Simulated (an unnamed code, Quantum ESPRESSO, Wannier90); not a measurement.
# zigzag graphene ribbon, 6 chains, no spin: Wannier functions and conductance, part 2 of 5

Aim: a Wannier model and the conductance steps that follow from it, for this wire: zigzag graphene ribbon, 6 chains, no spin.

Quantum ESPRESSO 7.5 and Wannier90 3.1.0; plane-wave DFT, PBE, GBRV ultrasoft pseudopotentials.

So far. Step 2 (Self-consistent run): The run needed 17 iterations to bring the estimated error under 1e-07 Ry; the largest force on any atom, held or free, is 1.71 eV/Å.

**4. Neighbour list from wannier90 -pp**

Level of this step: maximally localised Wannier functions and ballistic conductance; plane-wave DFT, PBE, GBRV ultrasoft pseudopotentials (Wannier90).

The .win file sets projections and windows: states in the frozen window are kept exactly, the outer window gives room to disentangle.

wan.win reads:

```
num_wann = 12
num_bands = 43
num_iter = 200
num_print_cycles = 20
conv_tol = 1e-8
conv_window = 5
guiding_centres = true
dis_num_iter = 1500
dis_conv_tol = 1e-8
dis_win_min = -10.5208
dis_win_max = 10.4792
dis_froz_max = -0.7208
dis_froz_min = -3.5208
search_shells = 120
fermi_energy = -1.5208

transport = true
transport_mode = bulk
one_dim_axis = z
dist_cutoff = 17.12
dist_cutoff_mode = one_dim
tran_win_min = -4.0
tran_win_max = 2.0
tran_energy_step = 0.02

bands_plot = true
bands_num_points = 96
begin kpoint_path
G 0.0 0.0 0.0 Z 0.0 0.0 0.5
end kpoint_path

begin projections
C:py
end projections

begin unit_cell_cart
ang
  21.5400000000 0.0000000000 0.0000000000
  0.0000000000 9.0000000000 0.0000000000
  0.0000000000 0.0000000000 2.4595121467
end unit_cell_cart

begin atoms_frac
  H  -0.3142989790 0.0000000000 0.0000000000
  C  -0.2636954500 0.0000000000 0.0000000000
  C  -0.1318477250 0.0000000000 0.0000000000
  C  -0.0659238630 0.0000000000 0.0000000000
  C  0.0659238630 0.0000000000 0.0000000000
  C  0.1318477250 0.0000000000 0.0000000000
  C  0.2636954500 0.0000000000 0.0000000000
  H  0.3142989790 0.0000000000 0.0000000000
  C  -0.2307335190 0.0000000000 0.4999999702
  C  -0.1648096560 0.0000000000 0.4999999702
  C  -0.0329619310 0.0000000000 0.4999999702
  C  0.0329619310 0.0000000000 0.4999999702
  C  0.1648096560 0.0000000000 0.4999999702
  C  0.2307335190 0.0000000000 0.4999999702
end atoms_frac

mp_grid = 1 1 14
begin kpoints
  0.0 0.0 0.0000000000
  0.0 0.0 0.0714285714
  0.0 0.0 0.1428571429
  0.0 0.0 0.2142857143
  0.0 0.0 0.2857142857
  0.0 0.0 0.3571428571
  0.0 0.0 0.4285714286
  0.0 0.0 0.5000000000
  0.0 0.0 0.5714285714
  0.0 0.0 0.6428571429
  0.0 0.0 0.7142857143
  0.0 0.0 0.7857142857
  0.0 0.0 0.8571428571
  0.0 0.0 0.9285714286
end kpoints
```

Command:

```
> OMP_NUM_THREADS=1 wannier90.x -pp wan > wan.pp.log
```

Output:

```text
+---------------------------------------------------+
             |                                                   |
             |                   WANNIER90                       |
             |                                                   |
             +---------------------------------------------------+
             |                                                   |
             |        Welcome to the Maximally-Localized         |
             |        Generalized Wannier Functions code         |
             |                             |
             |                                                   |
             |                                                   |
             |  Wannier90 Developer Group:                       |
             |    Giovanni Pizzi    (EPFL)                       |
             |    Valerio Vitale    (Cambridge)                  |
             |    David Vanderbilt  (Rutgers University)         |
             |    Nicola Marzari    (EPFL)                       |
             |    Ivo Souza         (Universidad del Pais Vasco) |
             |    Arash A. Mostofi  (Imperial College London)    |
             |    Jonathan R. Yates (University of Oxford)       |
             |                                                   |
             |  For the full list of Wannier90 3.x authors,      |
             |  please check the code documentation and the      |
             |  README on the GitHub page of the code            |
             |                                                   |
             |                                                   |
             |  Please cite                                      |
             |                                                   |
             |  [ref] "Wannier90 as a community code:            |
             |        new features and applications",            |
             |        G. Pizzi et al., J. Phys. Cond. Matt. 32,  |
             |        165902 (2020).                             |
             |            |
             |                                                   |
             |  in any publications arising from the use of      |
             |  this code. For the method please cite            |
             |                                                   |
             |  [ref] "Maximally Localized Generalised Wannier   |
             |         Functions for Composite Energy Bands"     |
             |         N. Marzari and D. Vanderbilt              |
             |         Phys. Rev. B 56 12847 (1997)              |
             |                                                   |
             |  [ref] "Maximally Localized Wannier Functions     |
             |         for Entangled Energy Bands"               |
             |         I. Souza, N. Marzari and D. Vanderbilt    |
             |         Phys. Rev. B 65 035109 (2001)             |
             |                                                   |
             |                                                   |
             | Copyright (c) 1996-2020                           |
             |        The Wannier90 Developer Group and          |
             |        individual contributors                    |
             |                                                   |
             |      Release: 3.1.0        5th March    2020      |
             |                                                   |
             | This program is free software; you can            |
             | redistribute it and/or modify it under the terms  |
             | of the GNU General Public License as published by |
             | the Free Software Foundation; either version 2 of |
             | the License, or (at your option) any later version|
             |                                                   |
             | This program is distributed in the hope that it   |
             | will be useful, but WITHOUT ANY WARRANTY; without |
             | even the implied warranty of MERCHANTABILITY or   |
             | FITNESS FOR A PARTICULAR PURPOSE. See the GNU     |
             | General Public License for more details.          |
             |                                                   |
             | You should have received a copy of the GNU General|
             | Public License along with this program; if not,   |
             | write to the Free Software Foundation, Inc.,      |
             | 675 Mass Ave, Cambridge, MA 02139, USA.           |
             |                                                   |
             +---------------------------------------------------+
             +---------------------------------------------------+

 ******************************************************************************
 * -> Using CODATA 2006 constant values                                       *
 *    (                      *
 * -> Using Bohr value from CODATA                                            *
 ******************************************************************************

 Running in serial (with parallel executable)

                                    ------
                                    SYSTEM
                                    ------

                              Lattice Vectors (Ang)
                    a_1    21.540000   0.000000   0.000000
                    a_2     0.000000   9.000000   0.000000
                    a_3     0.000000   0.000000   2.459512

                   Unit Cell Volume:     476.80102  (Ang^3)

                        Reciprocal-Space Vectors (Ang^-1)
                    b_1     0.291698   0.000000   0.000000
                    b_2     0.000000   0.698132   0.000000
                    b_3     0.000000   0.000000   2.554647

 *----------------------------------------------------------------------------*
 |   Site       Fractional Coordinate          Cartesian Coordinate (Ang)     |
 +----------------------------------------------------------------------------+
 | H    1  -0.31430   0.00000   0.00000   |   -6.77000   0.00000   0.00000    |
 | H    2   0.31430   0.00000   0.00000   |    6.77000   0.00000   0.00000    |
 | C    1  -0.26370   0.00000   0.00000   |   -5.68000   0.00000   0.00000    |
 | C    2  -0.13185   0.00000   0.00000   |   -2.84000   0.00000   0.00000    |
 | C    3  -0.06592   0.00000   0.00000   |   -1.42000   0.00000   0.00000    |
 | C    4   0.06592   0.00000   0.00000   |    1.42000   0.00000   0.00000    |
 | C    5   0.13185   0.00000   0.00000   |    2.84000   0.00000   0.00000    |
 | C    6   0.26370   0.00000   0.00000   |    5.68000   0.00000   0.00000    |
[...]
*------------------------------- DISENTANGLE --------------------------------*
 |  Using band disentanglement                :                 T             |
 |  Total number of iterations                :              1500             |
 |  Mixing ratio                              :             0.500             |
 |  Convergence tolerence                     :         1.000E-08             |
 |  Convergence window                        :                 3             |
 *----------------------------------------------------------------------------*
 *-------------------------------- PLOTTING ----------------------------------*
 |  Plotting interpolated bandstructure       :                 T             |
 |   Number of K-path sections                :                 1             |
 |   Divisions along first K-path section     :                96             |
 |   Output format                            :           gnuplot             |
 |   Output mode                              :               s-k             |
 *----------------------------------------------------------------------------*
 |   K-space path sections:                                                   |
 |    From: G       0.000  0.000  0.000     To: Z       0.000  0.000  0.500   |
 *----------------------------------------------------------------------------*
 *------------------------------- TRANSPORT ----------------------------------*
 |  Transport mode                            :              bulk             |
 |   Hamiltonian from external files          :                 F             |
 |   System extended in                       :                 z             |
 |   Centre of the unit cell to which WF are translated (fract. coords):      |
 |                                       0.000000,    0.000000,    0.000000   |
 |  Fermi energy (eV)                         :            -1.521             |
 *----------------------------------------------------------------------------*

 *---------------------------------- K-MESH ----------------------------------*
 +----------------------------------------------------------------------------+
 |                    Distance to Nearest-Neighbour Shells                    |
 |                    ------------------------------------                    |
 |          Shell             Distance (Ang^-1)          Multiplicity         |
 |          -----             -----------------          ------------         |
 |             1                   0.182475                      2            |
 |             2                   0.291698                      2            |
 |             3                   0.344071                      4            |
 |             4                   0.364950                      2            |
 |             5                   0.467200                      4            |
 |             6                   0.547424                      2            |
 |             7                   0.583397                      2            |
 |             8                   0.611268                      4            |
 |             9                   0.620291                      4            |
 |            10                   0.688143                      4            |
 |            11                   0.698132                      2            |
 |            12                   0.721585                      4            |
 |            13                   0.729899                      2            |
 |            14                   0.756621                      4            |
 |            15                   0.778314                      8            |
 |            16                   0.786028                      4            |
[...]
|           113                   1.707121                      8            |
 |           114                   1.720102                      8            |
 |           115                   1.720356                      4            |
 |           116                   1.730018                      4            |
 |           117                   1.736380                      8            |
 |           118                   1.742818                      4            |
 |           119                   1.745706                      8            |
 |           120                   1.767012                      8            |
 +----------------------------------------------------------------------------+
 | The b-vectors are chosen automatically                                     |
 | SVD found small singular value, Rejecting this shell and trying the next   |
 | SVD found small singular value, Rejecting this shell and trying the next   |
 | SVD found small singular value, Rejecting this shell and trying the next   |
 | SVD found small singular value, Rejecting this shell and trying the next   |
 | SVD found small singular value, Rejecting this shell and trying the next   |
 | The following shells are used:   1,  2, 11                                 |
 +----------------------------------------------------------------------------+
 |                        Shell   # Nearest-Neighbours                        |
 |                        -----   --------------------                        |
 |                          1               2                                 |
 |                          2               2                                 |
 |                         11               2                                 |
 +----------------------------------------------------------------------------+
 | Completeness relation is fully satisfied [Eq. (B1), PRB 56, 12847 (1997)]  |
 +----------------------------------------------------------------------------+
 |                  b_k Vectors (Ang^-1) and Weights (Ang^2)                  |
 |                  ----------------------------------------                  |
 |            No.         b_k(x)      b_k(y)      b_k(z)        w_b           |
 |            ---        --------------------------------     --------        |
 |             1         0.000000    0.000000    0.182475    15.016347        |
 |             2         0.000000    0.000000   -0.182475    15.016347        |
 |             3         0.291698    0.000000    0.000000     5.876269        |
 |             4        -0.291698    0.000000    0.000000     5.876269        |
 |             5         0.000000    0.698132    0.000000     1.025877        |
 |             6         0.000000   -0.698132    0.000000     1.025877        |
 +----------------------------------------------------------------------------+
 |                           b_k Directions (Ang^-1)                          |
 |                           -----------------------                          |
 |            No.           x           y           z                         |
 |            ---        --------------------------------                     |
 |             1         0.000000    0.000000    0.182475                     |
 |             2         0.291698    0.000000    0.000000                     |
 |             3         0.000000    0.698132    0.000000                     |
 +----------------------------------------------------------------------------+

 *============================================================================*

 Starting a new Wannier90 calculation ...

 Exiting... wan.nnkp written.
```

**5. Overlaps and projections**

pw2wannier90.x computes the overlaps between neighbouring k-points and the projections.

wan.p2w.in reads:

```
&inputpp
  prefix = 'nscf'
  outdir = './out'
  seedname = 'wan'
  write_mmn = .true.
  write_amn = .true.
  write_unk = .false.
/
```

Command:

```
> OMP_NUM_THREADS=1 mpirun -n 2 pw2wannier90.x -in wan.p2w.in > wan.p2w.out
```

Output:

```text
[banner, memory and clock lines left out]
Program PW2WANNIER v.7.5 starts

          URL

     Reading nscf_save data

     ./out/nscf.save/

     IMPORTANT: XC functional enforced from input :
     Exchange-correlation= PBE
                           (   1   4   3   4   0   0   0)
     Any further DFT definition will be discarded
     Please, verify this is what you really want

     negative rho (up, down):  7.178E-04 0.000E+00
     Reading collected, re-writing distributed wavefunctions

      Spin CASE ( default = unpolarized )

  Wannier mode is: standalone

  -----------------
  *** Reading nnkp
  -----------------

  Checking info from wannier.nnkp file

  - Real lattice is ok
  - Reciprocal lattice is ok
  - K-points are ok
  - Number of wannier functions is ok ( 12)
  - All guiding functions are given

  Projections:
   -0.263700    0.000000    0.000000  1  3  1    1.000000
   -0.131850    0.000000    0.000000  1  3  1    1.000000
   -0.065920    0.000000    0.000000  1  3  1    1.000000
    0.065920    0.000000    0.000000  1  3  1    1.000000
    0.131850    0.000000    0.000000  1  3  1    1.000000
    0.263700    0.000000    0.000000  1  3  1    1.000000
   -0.230730    0.000000    0.057092  1  3  1    1.000000
   -0.164810    0.000000    0.057092  1  3  1    1.000000
   -0.032960    0.000000    0.057092  1  3  1    1.000000
    0.032960    0.000000    0.057092  1  3  1    1.000000
    0.164810    0.000000    0.057092  1  3  1    1.000000
    0.230730    0.000000    0.057092  1  3  1    1.000000

  Reading data about k-point neighbours

  All neighbours are found

  Opening pp-files

  *** Compute  A projections

  Number of local k points =       14
       1       2       3       4       5       6       7       8       9      10
      11      12      13      14
  AMN calculated

  ---------------
  *** Compute  M
  ---------------

  Number of local k points =       14
       1       2       3       4       5       6       7       8       9      10
      11      12      13      14
  MMN calculated

  *** Orbital terms are not computed

  *** SHC terms are not computed

  ----------------
  *** Write bands
  ----------------

  *** Plot info is not printed

  *** Parity info is not printed

  ------------
  *** Stop pp
  ------------

     Internal routines:
```

(Continued in part 3 of 5.)

[Logs are printed without paths, hosts, clocks, repeated set-up lines and the standing remarks that a program may print on its own settings, such as how far it seeks lower states.]

[Hosts, paths, dates, database ids (printed as entryN), source tags and the programs' standing remarks are cut or masked in the printed files.]

[Maps of the electrostatic potential energy from the unnamed code leave out the sawtooth potential of an applied field or a dipole correction, so their vacuum need not be flat; planar profiles and work functions include it.]
